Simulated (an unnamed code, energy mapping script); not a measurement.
**MnSb in the zinc-blende structure: energy mapping under LDA+U (2.8 eV)**

Wanted: the magnetic order of MnSb in the zinc-blende structure, its couplings and an estimate of its ordering temperature, by LDA+U (2.8 eV).

Method: LDA with U = 2.8 eV on Mn d, ortho-atomic projectors; plane waves, U on orthogonalised atomic orbitals unless named otherwise, collinear spin, no spin–orbit coupling, in the unnamed code.

Report form: the programs' logs are mostly left out.

## (1) Set-up

It takes space group F-43m (No. 216, cubic). The conventional cell has a = 6.425 Å, b = 6.425 Å, c = 6.425 Å, α = 90.00°, β = 90.00°, γ = 90.00°. Nearest to Mn lie 4 Sb at 2.78 Å. Sb has 4 Mn at 2.78 Å nearest. zincblende prototype, lattice guessed from radii. Farther neighbours are not listed.

Coordinates:

```cif
data_structure
_symmetry_space_group_name_H-M 'F-43m'
_symmetry_Int_Tables_number 216
_cell_length_a 6.4253
_cell_length_b 6.4253
_cell_length_c 6.4253
_cell_angle_alpha 90.000
_cell_angle_beta 90.000
_cell_angle_gamma 90.000
_cell_volume 265.27
loop_
_atom_site_label
_atom_site_type_symbol
_atom_site_symmetry_multiplicity
_atom_site_Wyckoff_symbol
_atom_site_fract_x
_atom_site_fract_y
_atom_site_fract_z
_atom_site_occupancy
Mn1 Mn 4 a 0.00000 0.00000 0.00000 1
Sb1 Sb 4 d 0.25000 0.25000 0.75000 1
```

This cell was built for the study (zincblende prototype, lattice guessed from radii), not taken from an experiment; the compound need not form in this structure.

The cell was relaxed beforehand in the unnamed code under PBE with U = 4.6 eV on Mn d, ortho-atomic projectors, from parallel moments.

A Hubbard U penalises fractional filling of the shell. It raises the cost of virtual hops to the neighbours, so couplings that rest on such hops usually weaken.

## (2) Probe run

One run in the crystal's own cell, under PBEsol with U = 4.4 eV on Mn d, ortho-atomic projectors, shows which elements keep a moment. Transition or f elements with 0.3 μB or more enter the spin model; moments induced on other atoms do not.

File input.yaml:

```yaml
crystal:
  lattice:
    - [0.0, 3.212663102, 3.212663102]
    - [3.212663102, 0.0, 3.212663102]
    - [3.212663102, 3.212663102, 0.0]
  atoms:
    - { symbol: Mn, position: [0.0, 0.0, 0.0], spin: 3.5 }
    - { symbol: Sb, position: [0.25, 0.25, 0.25] }
magnetization:
  spin_polarized: true
kpoints:
  mp_grid: { grid: [10, 10, 10] }
hamiltonian:
  xc: pbesol
  hubbard:
    sites: [{ species: Mn, l: d, u_eff: 4.4 }]
    projectors: ortho-atomic
scf:
  occupations: { method: fermi_dirac, width: 0.1 }
output:
  eigenvalues: true
```

Launch:

```sh
$ dft run input.yaml --threads 4 --pin off --max-ram 8192MiB --backend cpu --events-out ev --progress --plain --runs-dir out
```

It took 5.2 s on 4 threads of Arm Neoverse V1, shared host; peak memory 0.48 GiB; 19 s of CPU time.

Spin moment in the sphere by atom:

| atom | spin moment in the sphere (μB) |
| --- | --- |
| Mn1 | 4.42 |
| Sb2 | -0.34 |

The run ends ferromagnetic; Mn carries the moments.

## (3) One set of occupation matrices for all orders

A corrected shell can settle in several orbital fillings. One parallel run, with an occupation width a fifth wider than the orders use, therefore is to supply the occupation matrices. All orders start from them.

input.yaml, the sections that differ from step 2:

```yaml
hamiltonian:
  xc: lda
  hubbard:
    sites: [{ species: Mn, l: d, u_eff: 2.8 }]
    projectors: ortho-atomic
scf:
  occupations: { method: fermi_dirac, width: 0.096 }
# crystal, magnetization, kpoints, output: as in step 2
```

The job ended after 5.8 s (4 threads; peak memory 0.47 GiB; 21 s of CPU time).

This step gave:

- final state: ferromagnetic
- electrons in the corrected shells: 5.366 e
- largest moment: 4.264 μB

## (4) Order 1: parallel, cell A of 4 atoms

Each cell gets its own parallel run on the same mesh, so that most of the mesh error cancels in the differences.

File input.yaml:

```yaml
crystal:
  lattice:
    - [0.0, -3.212663102, -3.212663102]
    - [-3.212663102, 0.0, -3.212663102]
    - [3.212663102, 3.212663102, -6.425326204]
  atoms:
    - { symbol: Mn, position: [0.5, 0.5, 0.5], spin: 3.5 }
    - { symbol: Mn, position: [0.0, 0.0, 0.0], spin: 3.5 }
    - { symbol: Sb, position: [0.125, 0.125, 0.625] }
    - { symbol: Sb, position: [0.625, 0.625, 0.125] }
magnetization:
  spin_polarized: true
kpoints:
  mp_grid: { grid: [10, 10, 10] }
hamiltonian:
  xc: lda
  hubbard:
    sites:
      - { species: Mn, l: d, u_eff: 2.8 }
      - { site: 0, l: d, u_eff: 2.8, starting_ns: [{ spin: up, occupation_matrix: mn1_major }, { spin: down, occupation_matrix: mn1_minor }] }
      - { site: 1, l: d, u_eff: 2.8, starting_ns: [{ spin: up, occupation_matrix: mn1_major }, { spin: down, occupation_matrix: mn1_minor }] }
    projectors: ortho-atomic
    occupation_matrices:
      mn1_major:
        matrix:
          - [0.993, 0.0, 0.0, 0.0, 0.0]
          - [0.0, 0.977, 0.0, 0.0, 0.0]
          - [0.0, 0.0, 0.977, 0.0, 0.0]
          - [0.0, 0.0, 0.0, 0.993, 0.0]
          - [0.0, 0.0, 0.0, 0.0, 0.977]
      mn1_minor:
        matrix:
          - [0.036, 0.0, 0.0, 0.0, 0.0]
          - [0.0, 0.125, 0.0, 0.0, 0.0]
          - [0.0, 0.0, 0.125, 0.0, 0.0]
          - [0.0, 0.0, 0.0, 0.036, 0.0]
          - [0.0, 0.0, 0.0, 0.0, 0.125]
scf:
  occupations: { method: fermi_dirac, width: 0.08 }
output:
  eigenvalues: true
  write_density: true
  write_potential: true
  elf: true
  volumetric_format: npy
```

It took 60 s on 4 threads; peak memory 1.2 GiB.

Spin moment in the sphere by atom:

| atom | spin moment in the sphere (μB) |
| --- | --- |
| Mn1 | 4.26 |
| Mn2 | 4.26 |
| Sb3 | -0.28 |
| Sb4 | -0.28 |

The run ends ferromagnetic.

Spin density in the ac plane at fractional y = 0.000, with atoms of Mn within 0.2 Å of it.

Values in e/Å³, 24 rows by 14 columns, each cell a mean:
```
5.4 3.2 0.8 0.2 0.0 0.0 0.0 0.0 0.0 0.0 0.0 0.2 0.8 2.9
1.6 1.2 0.5 0.1 0.0 0.0 0.0 0.0 0.0 0.0 0.0 0.1 0.3 0.8
0.3 0.3 0.2 0.1 0.0 0.0 0.0 0.0 0.0 0.0 0.0 0.0 0.1 0.2
0.0 0.0 0.0 0.0 0.0 0.0 0.0 0.0 0.0 0.0 0.0 0.0 0.0 0.0
0.0 0.0 0.0 0.0 0.0 0.0 0.0 0.0 0.0 0.0 0.0 0.0 0.0 0.0
0.0 0.0 0.0 0.0 0.0 0.0 0.0 0.0 0.0 0.0 0.0 0.0 0.0 0.0
0.0 0.0 0.0 0.0 0.0 0.0 0.0 0.0 0.0 0.0 0.0 0.0 0.0 0.0
0.0 0.0 0.0 0.0 0.0 0.0 0.0 0.0 0.0 0.0 0.0 0.0 0.0 0.0
0.0 0.0 0.0 0.0 0.0 0.0 0.0 0.0 0.0 0.0 0.0 0.0 0.0 0.0
0.0 0.0 0.0 0.0 0.0 0.0 0.0 0.0 0.0 0.0 0.0 0.0 0.0 0.0
0.0 0.0 0.0 0.0 0.0 0.0 0.0 0.0 0.0 0.0 0.0 0.0 0.0 0.0
0.0 0.0 0.0 0.0 0.0 0.0 0.0 0.0 0.0 0.0 0.0 0.0 0.0 0.0
0.0 0.0 0.0 0.0 0.0 0.0 0.0 0.0 0.0 0.0 0.0 0.0 0.0 0.0
0.0 0.0 0.0 0.0 0.0 0.0 0.0 0.0 0.0 0.0 0.0 0.0 0.0 0.0
0.0 0.0 0.0 0.0 0.0 0.0 0.0 0.0 0.0 0.0 0.0 0.0 0.0 0.0
0.0 0.0 0.0 0.0 0.0 0.0 0.0 0.0 0.0 0.0 0.0 0.0 0.0 0.0
0.0 0.0 0.0 0.0 0.0 0.0 0.0 0.0 0.0 0.0 0.0 0.0 0.0 0.0
0.0 0.0 0.0 0.0 0.0 0.0 0.0 0.0 0.0 0.0 0.0 0.0 0.0 0.0
0.0 0.0 0.0 0.0 0.0 0.0 0.0 0.0 0.0 0.0 0.0 0.0 0.0 0.0
0.0 0.0 0.0 0.0 0.0 0.0 0.0 0.0 0.0 0.0 0.0 0.0 0.0 0.1
0.1 0.1 0.0 0.0 0.0 0.0 0.0 0.0 0.0 0.0 0.0 0.1 0.1 0.2
0.6 0.3 0.1 0.0 0.0 0.0 0.0 0.0 0.0 0.0 0.1 0.2 0.5 0.8
3.2 1.3 0.3 0.1 0.0 0.0 0.0 0.0 0.0 0.0 0.1 0.3 1.3 3.1
7.2 3.2 0.6 0.1 0.0 0.0 0.0 0.0 0.0 0.0 0.1 0.3 1.6 5.4
```
Columns run along a (4.5 Å), rows up along c (7.9 Å). Atoms in or near the plane, at fractional coordinates: Mn at (0.00, 0.00).

ELF in the ac plane at fractional y = 0.000, with atoms of Mn within 0.2 Å of it. It is the smooth field of the valence electrons, not physical close to the nuclei.

Ten even steps from '0' (0.03) to '9' (0.88), each cell a mean:
```
98412444442147
65311223222124
22111111111111
44443200000234
66665310000256
55556531001356
43334552001355
32113454101355
32002455211355
43112455311256
54333466311146
66545565310124
45666654210012
23445432100000
01122211000000
00000000000000
00000000000000
00011111000000
11123333211111
11234554432111
11245555542111
42135666642135
85225666642258
98413566542269
```
Columns run along a (4.5 Å), rows up along c (7.9 Å). Atoms in or near the plane, at fractional coordinates: Mn at (0.00, 0.00).

## (5) Compensated +− start in cell A (4 atoms)

This order reverses 6 of the 12 neighbours at 4.54 Å and 6 of the 6 neighbours at 6.42 Å, counted for an average magnetic atom.

Changes to input.yaml since step 4:

```diff
@@ -7,3 +7,3 @@
     - { symbol: Mn, position: [0.5, 0.5, 0.5], spin: 3.5 }
-    - { symbol: Mn, position: [0.0, 0.0, 0.0], spin: 3.5 }
+    - { symbol: Mn, position: [0.0, 0.0, 0.0], spin: -3.5 }
     - { symbol: Sb, position: [0.125, 0.125, 0.625] }
@@ -20,3 +20,3 @@
       - { site: 0, l: d, u_eff: 2.8, starting_ns: [{ spin: up, occupation_matrix: mn1_major }, { spin: down, occupation_matrix: mn1_minor }] }
-      - { site: 1, l: d, u_eff: 2.8, starting_ns: [{ spin: up, occupation_matrix: mn1_major }, { spin: down, occupation_matrix: mn1_minor }] }
+      - { site: 1, l: d, u_eff: 2.8, starting_ns: [{ spin: up, occupation_matrix: mn1_minor }, { spin: down, occupation_matrix: mn1_major }] }
     projectors: ortho-atomic
```

Elapsed: 34 s, on 4 threads; peak memory 1.1 GiB.

Spin moment in the sphere by atom:

| atom | spin moment in the sphere (μB) |
| --- | --- |
| Mn1 | 4.30 |
| Mn2 | -4.30 |
| Sb3 | -0.16 |
| Sb4 | 0.16 |

The run ends antiferromagnetic, 159.42 meV a magnetic atom above the parallel order of its cell (energies taken at zero occupation width, not the printed F).

Spin density in the ac plane at fractional y = 0.000, with atoms of Mn within 0.2 Å of it.

Ten even steps from '0' (-7.3 e/Å³) to '9' (0.0 e/Å³), each cell a mean:
```
25899999999985
78999999999998
99999999999999
99999999999999
99999999999999
99999999999999
99999999999999
99999999999999
99999999999999
99999999999999
99999999999999
99999999999999
99999999999999
99999999999999
99999999999999
99999999999999
99999999999999
99999999999999
99999999999999
99999999999999
99999999999999
99999999999998
58999999999985
05999999999972
```
Columns run along a (4.5 Å), rows up along c (7.9 Å). Atoms in or near the plane, at fractional coordinates: Mn at (0.00, 0.00).

ELF in the ac plane at fractional y = 0.000, with atoms of Mn within 0.2 Å of it. It is the smooth field of the valence electrons, not physical close to the nuclei.

Ten even steps from '0' (0.03) to '9' (0.88), each cell a mean:
```
98412344432147
65311223222124
22111111111111
33333200001233
66665310000246
55556531001356
43334552001355
32113454101355
32002455211355
43112455311256
54333455311145
66545565310124
45666654210012
23444432100000
01122211000000
00000000000000
00000000000000
00011111000000
11123333211111
11234444332111
11245555542111
42135666642135
85224666642258
98413556542269
```
Columns run along a (4.5 Å), rows up along c (7.9 Å). Atoms in or near the plane, at fractional coordinates: Mn at (0.00, 0.00).

## (6) Parallel start in cell B (4 atoms)

A new cell needs its own zero of energy.

This run holds the same structure in another cell (c 7.869 → 6.425 Å, α 73.2 → 90.0°, β 73.2 → 90.0°, γ 60.0 → 90.0°).

File input.yaml:

```yaml
crystal:
  lattice:
    - [0.0, -3.212663102, -3.212663102]
    - [0.0, 3.212663102, -3.212663102]
    - [6.425326204, 0.0, 0.0]
  atoms:
    - { symbol: Mn, position: [0.5, 0.5, 0.5], spin: 3.5 }
    - { symbol: Mn, position: [0.0, 0.0, 0.0], spin: 3.5 }
    - { symbol: Sb, position: [0.0, 0.5, 0.75] }
    - { symbol: Sb, position: [0.5, 0.0, 0.25] }
magnetization:
  spin_polarized: true
kpoints:
  mp_grid: { grid: [9, 9, 6] }
hamiltonian:
  xc: lda
  hubbard:
    sites:
      - { species: Mn, l: d, u_eff: 2.8 }
      - { site: 0, l: d, u_eff: 2.8, starting_ns: [{ spin: up, occupation_matrix: mn1_major }, { spin: down, occupation_matrix: mn1_minor }] }
      - { site: 1, l: d, u_eff: 2.8, starting_ns: [{ spin: up, occupation_matrix: mn1_major }, { spin: down, occupation_matrix: mn1_minor }] }
    projectors: ortho-atomic
    occupation_matrices:
      mn1_major:
        matrix:
          - [0.993, 0.0, 0.0, 0.0, 0.0]
          - [0.0, 0.977, 0.0, 0.0, 0.0]
          - [0.0, 0.0, 0.977, 0.0, 0.0]
          - [0.0, 0.0, 0.0, 0.993, 0.0]
          - [0.0, 0.0, 0.0, 0.0, 0.977]
      mn1_minor:
        matrix:
          - [0.036, 0.0, 0.0, 0.0, 0.0]
          - [0.0, 0.125, 0.0, 0.0, 0.0]
          - [0.0, 0.0, 0.125, 0.0, 0.0]
          - [0.0, 0.0, 0.0, 0.036, 0.0]
          - [0.0, 0.0, 0.0, 0.0, 0.125]
scf:
  occupations: { method: fermi_dirac, width: 0.08 }
output:
  eigenvalues: true
```

Wall time 28 s (4 threads); peak memory 0.79 GiB; 1.7 min of CPU time.

The run ends ferromagnetic. For each magnetic atom its energy differs from the parallel run of the first cell by -1.45 meV, an error that one common reference would have brought in.

## (7) Order 4: compensated +−, cell B of 4 atoms

This order reverses 8 of the 12 neighbours at 4.54 Å and 0 of the 6 neighbours at 6.42 Å, counted for an average magnetic atom.

Changes to input.yaml since step 6:

```diff
@@ -7,3 +7,3 @@
     - { symbol: Mn, position: [0.5, 0.5, 0.5], spin: 3.5 }
-    - { symbol: Mn, position: [0.0, 0.0, 0.0], spin: 3.5 }
+    - { symbol: Mn, position: [0.0, 0.0, 0.0], spin: -3.5 }
     - { symbol: Sb, position: [0.0, 0.5, 0.75] }
@@ -20,3 +20,3 @@
       - { site: 0, l: d, u_eff: 2.8, starting_ns: [{ spin: up, occupation_matrix: mn1_major }, { spin: down, occupation_matrix: mn1_minor }] }
-      - { site: 1, l: d, u_eff: 2.8, starting_ns: [{ spin: up, occupation_matrix: mn1_major }, { spin: down, occupation_matrix: mn1_minor }] }
+      - { site: 1, l: d, u_eff: 2.8, starting_ns: [{ spin: up, occupation_matrix: mn1_minor }, { spin: down, occupation_matrix: mn1_major }] }
     projectors: ortho-atomic
```

It took 38 s on 4 threads; peak memory 0.82 GiB; 2.4 min of CPU time.

The run ends antiferromagnetic, 206.63 meV a magnetic atom above the parallel order of its cell (energies taken at zero occupation width, not the printed F).

## (8) Parallel start in cell C (6 atoms)

The parallel order again, as the reference for this cell.

File input.yaml:

```yaml
crystal:
  lattice:
    - [0.0, -3.212663102, -3.212663102]
    - [-6.425326204, 0.0, 0.0]
    - [3.212663102, 6.425326204, -3.212663102]
  atoms:
    - { symbol: Mn, position: [0.666666667, 0.666666667, 0.333333333], spin: 3.5 }
    - { symbol: Mn, position: [0.333333333, 0.333333333, 0.666666667], spin: 3.5 }
    - { symbol: Mn, position: [0.0, 0.0, 0.0], spin: 3.5 }
    - { symbol: Sb, position: [0.166666667, 0.416666667, 0.333333333] }
    - { symbol: Sb, position: [0.833333333, 0.083333333, 0.666666667] }
    - { symbol: Sb, position: [0.5, 0.75, 0.0] }
magnetization:
  spin_polarized: true
kpoints:
  mp_grid: { grid: [9, 9, 9] }
hamiltonian:
  xc: lda
  hubbard:
    sites:
      - { species: Mn, l: d, u_eff: 2.8 }
      - { site: 0, l: d, u_eff: 2.8, starting_ns: [{ spin: up, occupation_matrix: mn1_major }, { spin: down, occupation_matrix: mn1_minor }] }
      - { site: 1, l: d, u_eff: 2.8, starting_ns: [{ spin: up, occupation_matrix: mn1_major }, { spin: down, occupation_matrix: mn1_minor }] }
      - { site: 2, l: d, u_eff: 2.8, starting_ns: [{ spin: up, occupation_matrix: mn1_major }, { spin: down, occupation_matrix: mn1_minor }] }
    projectors: ortho-atomic
    occupation_matrices:
      mn1_major:
        matrix:
          - [0.993, 0.0, 0.0, 0.0, 0.0]
          - [0.0, 0.977, 0.0, 0.0, 0.0]
          - [0.0, 0.0, 0.977, 0.0, 0.0]
          - [0.0, 0.0, 0.0, 0.993, 0.0]
          - [0.0, 0.0, 0.0, 0.0, 0.977]
      mn1_minor:
        matrix:
          - [0.036, 0.0, 0.0, 0.0, 0.0]
          - [0.0, 0.125, 0.0, 0.0, 0.0]
          - [0.0, 0.0, 0.125, 0.0, 0.0]
          - [0.0, 0.0, 0.0, 0.036, 0.0]
          - [0.0, 0.0, 0.0, 0.0, 0.125]
scf:
  occupations: { method: fermi_dirac, width: 0.08 }
output:
  eigenvalues: true
```

Elapsed: 2.1 min, on 4 threads; peak memory 2.4 GiB.

The run ends ferromagnetic. For each magnetic atom its energy differs from the parallel run of the first cell by -0.47 meV, an error that one common reference would have brought in.

## (9) Run 6 (uncompensated ++−; cell C, 6 atoms)

This order reverses 6.67 of the 12 neighbours at 4.54 Å and 2.67 of the 6 neighbours at 6.42 Å, counted for an average magnetic atom.

Changes to input.yaml since step 8:

```diff
@@ -8,3 +8,3 @@
     - { symbol: Mn, position: [0.333333333, 0.333333333, 0.666666667], spin: 3.5 }
-    - { symbol: Mn, position: [0.0, 0.0, 0.0], spin: 3.5 }
+    - { symbol: Mn, position: [0.0, 0.0, 0.0], spin: -3.5 }
     - { symbol: Sb, position: [0.166666667, 0.416666667, 0.333333333] }
@@ -23,3 +23,3 @@
       - { site: 1, l: d, u_eff: 2.8, starting_ns: [{ spin: up, occupation_matrix: mn1_major }, { spin: down, occupation_matrix: mn1_minor }] }
-      - { site: 2, l: d, u_eff: 2.8, starting_ns: [{ spin: up, occupation_matrix: mn1_major }, { spin: down, occupation_matrix: mn1_minor }] }
+      - { site: 2, l: d, u_eff: 2.8, starting_ns: [{ spin: up, occupation_matrix: mn1_minor }, { spin: down, occupation_matrix: mn1_major }] }
     projectors: ortho-atomic
```

The job ended after 2.5 min (4 threads; peak memory 2.5 GiB; 9.7 min of CPU time).

The run ends ferrimagnetic, 183.69 meV a magnetic atom above the parallel order of its cell (energies taken at zero occupation width, not the printed F).

(Continued in part 2 of 2.)

[Logs and program files are shortened in this print: banners, set-up blocks, solver, clock and traceback lines can be left out without a mark of their own.]

[Logs are printed without paths, hosts, clocks, repeated set-up lines and the standing remarks that a program may print on its own settings, such as how far it seeks lower states.]

[Hosts, paths, dates, database ids (printed as entryN), source tags and the programs' standing remarks are cut or masked in the printed files.]

[Where a cell is said to come from a database of computed structures, the database is the Materials Project.]
